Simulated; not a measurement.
# Calculated records

Li4In, from a guessed structure to a relaxed one. Symmetry: R-3m, No. 166, trigonal system. The conventional cell has a = 3.140 Å, b = 3.140 Å, c = 36.566 Å, α = 90.00°, β = 90.00°, γ = 120.00°. Nearest to In lie 6 Li at 2.96 Å and 6 In at 3.14 Å. Nearest to Li lie 3 In at 2.96 Å and 9 Li at 3.08 to 3.14 Å. Li has 12 Li at 3.08 to 3.14 Å nearest. Farther neighbours are not listed. The calculation used DFT, PBEsol, plane-wave PAW, files of the set soft_1, scalar-relativistic, no spin, cell and ions relaxed at zero pressure; PAW set soft_1 (and 1 further level or step), with cutoff 420 eV, 10×10×10 k-mesh, Fermi-Dirac occupations, smearing width 0.05 eV, PAW set soft 1 in one of its runs. The space group, relaxed is R-3m and the conventional cell is a = 3.140, b = 3.140, c = 36.566 Å; α = 90.0°, β = 90.0°, γ = 120.0°. The volume per atom is 20.81 Å³ (guess 19.69). It took 2 runs, 21 s in all on 4 threads of Arm Neoverse V2, shared host (the runs of this entry). Li4In relaxes to R-3m with a = 3.140, b = 3.140 and c = 36.566 Å. The guessed volume was 5 % too small. Bands cross the Fermi level, so it is a metal or semimetal at this level. The electron count is odd, which forces that without spin polarisation or a larger cell.

[Hosts, paths, dates, database ids (printed as entryN), source tags and the programs' standing remarks are cut or masked in the printed files.]
